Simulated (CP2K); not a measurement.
**Core excitations of dimethyl sulfite**

Where do the core excitations of dimethyl sulfite lie (S L₂,₃ edge), and which settings decide that?

Calculated with CP2K 2026.2; linear-response TDDFT with core-valence separation, all-electron GAPW.

Report form: the programs' logs are mostly left out.

## (1) Set-up

Bond lengths: C1–O2 1.419 Å, O2–S3 1.610 Å, S3–O4 1.499 Å, S3–O5 1.610 Å, O5–C6 1.419 Å, C1–H7 1.095 Å, C1–H8 1.095 Å, C1–H9 1.094 Å, C6–H10 1.094 Å, C6–H11 1.095 Å, C6–H12 1.095 Å. Angles: C1–O2–S3 115.0°, O2–C1–H7 111.3°, O2–C1–H8 110.9°, O2–C1–H9 108.1°, H7–C1–H8 110.4°, H7–C1–H9 108.1°, H8–C1–H9 108.0°, O2–S3–O4 108.1°, O2–S3–O5 97.5°, O4–S3–O5 108.1°, S3–O5–C6 115.0°, O5–C6–H10 108.1°, O5–C6–H11 111.3°, O5–C6–H12 110.9°.

## (2) Geometry

The start structure is a rough guess, built from the bonding pattern.

File run.inp:

```
&GLOBAL
  PROJECT mol
  RUN_TYPE GEO_OPT
  PRINT_LEVEL LOW
  PREFERRED_DIAG_LIBRARY SCALAPACK
&END GLOBAL
&MOTION
  &GEO_OPT
    OPTIMIZER BFGS
    MAX_ITER 60
    MAX_FORCE 6.0E-4
    MAX_DR 6.0E-3
    RMS_DR 3.0E-3
  &END GEO_OPT
&END MOTION
&FORCE_EVAL
  &DFT
    BASIS_SET_FILE_NAME BASIS_MOLOPT_UZH
    POTENTIAL_FILE_NAME POTENTIAL_UZH
    CHARGE 0
    &MGRID
      CUTOFF 320
      REL_CUTOFF 40
    &END MGRID
    &SCF
      EPS_SCF 1.0E-6
      MAX_SCF 60
    &END SCF
    &XC
      &XC_FUNCTIONAL PBE
      &END XC_FUNCTIONAL
    &END XC
  &END DFT
  &SUBSYS
    &CELL
      ABC 13 13 13
      PERIODIC XYZ
    &END CELL
    &TOPOLOGY
      &CENTER_COORDINATES
      &END CENTER_COORDINATES
    &END TOPOLOGY
    &COORD
      C     1.921800    0.804900    1.271600
      O     0.548600    0.955700    0.948700
      S     0.132700    0.428300   -0.514100
      O     0.785100   -0.903800   -0.732300
      O    -1.427900    0.177400   -0.209800
      C    -2.060700   -0.763400   -1.062700
      H     2.561900    1.272600    0.515600
      H     2.181400   -0.252100    1.390200
      H     2.103000    1.306300    2.226900
      H    -3.132000   -0.755300   -0.841500
      H    -1.929200   -0.496100   -2.116800
      H    -1.684800   -1.774600   -0.875800
    &END COORD
    &KIND C
      BASIS_SET TZV2P-MOLOPT-PBE-GTH-q4
      POTENTIAL GTH-PBE-q4
    &END KIND
    &KIND O
      BASIS_SET TZV2P-MOLOPT-PBE-GTH-q6
      POTENTIAL GTH-PBE-q6
    &END KIND
    &KIND S
      BASIS_SET TZV2P-MOLOPT-PBE-GTH-q6
      POTENTIAL GTH-PBE-q6
    &END KIND
    &KIND H
      BASIS_SET TZV2P-MOLOPT-PBE-GTH-q1
      POTENTIAL GTH-PBE-q1
    &END KIND
  &END SUBSYS
&END FORCE_EVAL
```

Run with:

```bash
OMP_NUM_THREADS=2 cp2k.psmp -i run.inp -o run.out
```

Elapsed: 16 min, on 2 threads of Intel Xeon Platinum 8488C (Sapphire Rapids), shared host; peak memory 1.2 GiB; 27 min of CPU time.

The optimisation converged. Bond lengths (Å): C1–O2 1.454, O2–S3 1.660, S3–O4 1.466, S3–O5 1.654, O5–C6 1.454, C–H 1.095 to 1.100.

## (3) S L₂,₃ edge, PBEh(45%), aug-cc-pVDZ

One atom of each bonding pattern is excited: S3 (bonded to 3 O).

File run.inp:

```
&GLOBAL
  PROJECT mol
  RUN_TYPE ENERGY
  PRINT_LEVEL LOW
  PREFERRED_DIAG_LIBRARY SCALAPACK
&END GLOBAL
&FORCE_EVAL
  &DFT
    BASIS_SET_FILE_NAME EMSL_BASIS_SETS
    POTENTIAL_FILE_NAME POTENTIAL
    AUTO_BASIS RI_XAS MEDIUM
    CHARGE 0
    &MGRID
      CUTOFF 300
      REL_CUTOFF 50
      NGRIDS 5
    &END MGRID
    &QS
      METHOD GAPW
    &END QS
    &POISSON
      PERIODIC NONE
      PSOLVER WAVELET
    &END POISSON
    &SCF
      SCF_GUESS ATOMIC
      EPS_SCF 1.0E-07
      MAX_SCF 60
    &END SCF
    &RELATIVISTIC
      METHOD ZORA
      ZORA_TYPE MP
      TRANSFORMATION ATOM
    &END RELATIVISTIC
    &XC
      &XC_FUNCTIONAL
        &HYB_GGA_XC_PBEH
          _BETA 0.45
        &END HYB_GGA_XC_PBEH
      &END XC_FUNCTIONAL
      &HF
        FRACTION 0.45
        &MEMORY
          MAX_MEMORY 6000
        &END MEMORY
      &END HF
    &END XC
    &XAS_TDP
      &DONOR_STATES
        DEFINE_EXCITED BY_INDEX
        ATOM_LIST 3
        STATE_TYPES 2p
        N_SEARCH 10
        LOCALIZE
      &END DONOR_STATES
      TAMM_DANCOFF T
      N_EXCITED 16
      EXCITATIONS RCS_SINGLET
      EXCITATIONS RCS_TRIPLET
      SOC
      GRID S 150 200
      &KERNEL
        RI_REGION 3
        &XC_FUNCTIONAL
          &HYB_GGA_XC_PBEH
            _BETA 0.45
          &END HYB_GGA_XC_PBEH
        &END XC_FUNCTIONAL
        &EXACT_EXCHANGE
          FRACTION 0.45
        &END EXACT_EXCHANGE
      &END KERNEL
    &END XAS_TDP
    &LOCALIZE
    &END LOCALIZE
  &END DFT
  &SUBSYS
    &CELL
      ABC 14 14 14
      PERIODIC NONE
    &END CELL
    &TOPOLOGY
      &CENTER_COORDINATES
      &END CENTER_COORDINATES
    &END TOPOLOGY
    &COORD
      C     1.983718    0.897868    1.243477
      O     0.569572    0.627022    1.044278
      S     0.249366    0.071664   -0.487423
      O     0.835359   -1.260186   -0.663630
      O    -1.333419   -0.093301   -0.036391
      C    -2.154391   -0.681961   -1.081561
      H     2.337541    1.683658    0.559913
      H     2.577223   -0.016492    1.111746
      H     2.064540    1.247804    2.277446
      H    -3.158138   -0.752457   -0.650275
      H    -2.181279   -0.039644   -1.973970
      H    -1.790093   -1.683975   -1.343611
    &END COORD
    &KIND C
      BASIS_SET aug-cc-pVDZ
      POTENTIAL ALL
    &END KIND
    &KIND O
      BASIS_SET aug-cc-pVDZ
      POTENTIAL ALL
    &END KIND
    &KIND S
      BASIS_SET aug-cc-pVDZ
      POTENTIAL ALL
    &END KIND
    &KIND H
      BASIS_SET aug-cc-pVDZ
      POTENTIAL ALL
    &END KIND
  &END SUBSYS
&END FORCE_EVAL
```

Wall time 87 s (2 threads); peak memory 2.3 GiB.

196 basis functions. The leading line of an atom is its first one with 35 % of the strongest within 2.5 eV of its lowest line over the strength cut. The first lines with a strength over 0.0003, states within 0.01 eV together:

| atom | energy (eV) | states | strength, one atom |
| --- | --- | --- | --- |
| S3 (bonded to 3 O) | 166.38 | 2 | 0.0011 |
|  | 166.69 | 1 | 0.0011 |
|  | 167.41 | 1 | 0.0004 |
|  | 167.45 | 1 | 0.0005 |
|  | 167.76 | 1 | 0.0021 |
|  | 167.91 | 1 | 0.0008 |
|  | 168.17 | 1 | 0.0035 |

Broadened with Gaussians of full width 0.5 eV, alike atoms added (oscillator strength per eV; rows of zeros left out):

```
E (eV)    sum
166.00  0.001
166.25  0.002
166.50  0.003
166.75  0.002
167.00  0.001
167.25  0.002
167.50  0.004
167.75  0.007
168.00  0.009
168.25  0.008
168.50  0.004
168.75  0.002
169.00  0.004
169.25  0.010
169.50  0.017
169.75  0.018
170.00  0.010
170.25  0.005
170.50  0.009
170.75  0.017
171.00  0.013
171.25  0.006
171.50  0.005
171.75  0.007
172.00  0.006
172.25  0.003
172.50  0.002
172.75  0.003
173.00  0.004
173.25  0.004
173.50  0.004
173.75  0.003
174.00  0.001
174.25  0.001
174.50  0.002
174.75  0.001
```

## (4) GW2X correction, S L₂,₃ edge

Changed: GW2X switched on. The orbitals of the earlier run with this functional and basis are copied in, so most of the SCF is skipped.

Changes to run.inp since step 3:

```diff
@@ -25,3 +25,3 @@
     &SCF
-      SCF_GUESS ATOMIC
+      SCF_GUESS RESTART
       EPS_SCF 1.0E-07
@@ -72,2 +72,4 @@
       &END KERNEL
+      &GW2X
+      &END GW2X
     &END XAS_TDP
```

Run time: 28 s. Hardware: 2 threads; peak memory 2.4 GiB.

The closing ENERGY line (-703.055 Ha) differs from the SCF total energy (-705.002 Ha); it is printed after the GW2X step and isn't used here.

The lowest line over the strength cut lies at 169.87 eV, against 166.38 eV (PBEh(45%), aug-cc-pVDZ).

Core ionisation energies at this level: S3 175.46/175.53/176.66 eV; the 2p½ level lies 1.17 eV above the 2p3/2 pair.

## (5) Another functional, S L₂,₃ edge

Changed: functional from PBEh(45%) to PBE0.

Changes to run.inp since step 3:

```diff
@@ -37,3 +37,2 @@
         &HYB_GGA_XC_PBEH
-          _BETA 0.45
         &END HYB_GGA_XC_PBEH
@@ -41,3 +40,3 @@
       &HF
-        FRACTION 0.45
+        FRACTION 0.25
         &MEMORY
@@ -65,3 +64,2 @@
           &HYB_GGA_XC_PBEH
-            _BETA 0.45
           &END HYB_GGA_XC_PBEH
@@ -69,3 +67,3 @@
         &EXACT_EXCHANGE
-          FRACTION 0.45
+          FRACTION 0.25
         &END EXACT_EXCHANGE
```

It took 87 s on 2 threads; peak memory 2.3 GiB; 2.4 min of CPU time.

The lowest line over the strength cut lies at 162.76 eV, against 166.38 eV (PBEh(45%), aug-cc-pVDZ).

## (6) GW2X on another functional, S L₂,₃ edge

Changed: functional from PBEh(45%) to PBE0 and GW2X switched on. The orbitals of the earlier run with this functional and basis are copied in, so most of the SCF is skipped.

Changes to run.inp since step 3:

```diff
@@ -25,3 +25,3 @@
     &SCF
-      SCF_GUESS ATOMIC
+      SCF_GUESS RESTART
       EPS_SCF 1.0E-07
@@ -37,3 +37,2 @@
         &HYB_GGA_XC_PBEH
-          _BETA 0.45
         &END HYB_GGA_XC_PBEH
@@ -41,3 +40,3 @@
       &HF
-        FRACTION 0.45
+        FRACTION 0.25
         &MEMORY
@@ -65,3 +64,2 @@
           &HYB_GGA_XC_PBEH
-            _BETA 0.45
           &END HYB_GGA_XC_PBEH
@@ -69,5 +67,7 @@
         &EXACT_EXCHANGE
-          FRACTION 0.45
+          FRACTION 0.25
         &END EXACT_EXCHANGE
       &END KERNEL
+      &GW2X
+      &END GW2X
     &END XAS_TDP
```

It took 28 s on 2 threads; peak memory 2.3 GiB; 46 s of CPU time.

The closing ENERGY line (-703.036 Ha) differs from the SCF total energy (-704.971 Ha); it is printed after the GW2X step and isn't used here.

The lowest line over the strength cut lies at 171.53 eV, against 166.38 eV (PBEh(45%), aug-cc-pVDZ).

Core ionisation energies at this level: S3 175.19/175.24/176.37 eV; the 2p½ level lies 1.16 eV above the 2p3/2 pair.

## (7) Another basis, S L₂,₃ edge

Changed: basis from aug-cc-pVDZ to aug-pc-1.

Changes to run.inp since step 3:

```diff
@@ -100,3 +100,3 @@
     &KIND C
-      BASIS_SET aug-cc-pVDZ
+      BASIS_SET aug-pc-1
       POTENTIAL ALL
@@ -104,3 +104,3 @@
     &KIND O
-      BASIS_SET aug-cc-pVDZ
+      BASIS_SET aug-pc-1
       POTENTIAL ALL
@@ -108,3 +108,3 @@
     &KIND S
-      BASIS_SET aug-cc-pVDZ
+      BASIS_SET aug-pc-1
       POTENTIAL ALL
@@ -112,3 +112,3 @@
     &KIND H
-      BASIS_SET aug-cc-pVDZ
+      BASIS_SET aug-pc-1
       POTENTIAL ALL
```

It took 84 s on 2 threads; peak memory 2.3 GiB; 2.4 min of CPU time.

The lowest line over the strength cut lies at 165.73 eV, against 166.38 eV (PBEh(45%), aug-cc-pVDZ).

```
              atom  energy (eV)  states  strength, one atom
S3 (bonded to 3 O)       165.73       1              0.0012
                         166.03       1              0.0012
                         166.76       1              0.0005
                         166.81       1              0.0007
```

## (8) The S L₂,₃ edge level by level

| level | exact exchange (%) | S3 (eV) |
| --- | --- | --- |
| PBE0 | 25 | 162.9 |
| PBEh(45%) | 45 | 166.5 |
| PBE0 + GW2X | 25 | 171.7 |
| PBEh(45%) + GW2X | 45 | 170.0 |

First maxima of the broadened partial spectra.

## (9) Outcome

| Quantity | Value |
| --- | --- |
| S L₂,₃ edge, leading lines, PBEh(45%) + GW2X | S3 171.23 eV |

**Reading.** Lines are vertical, at one geometry, with no vibrational structure. GW2X ionisation energies and lines can be off by 1 to 2 eV either way, and a good line position may hide errors that cancel. Rydberg lines, and the discretised continuum above threshold, depend on the basis and the box.

[Logs are printed without paths, hosts, clocks, repeated set-up lines and the standing remarks that a program may print on its own settings, such as how far it seeks lower states.]

[Hosts, paths, dates, database ids (printed as entryN), source tags and the programs' standing remarks are cut or masked in the printed files.]
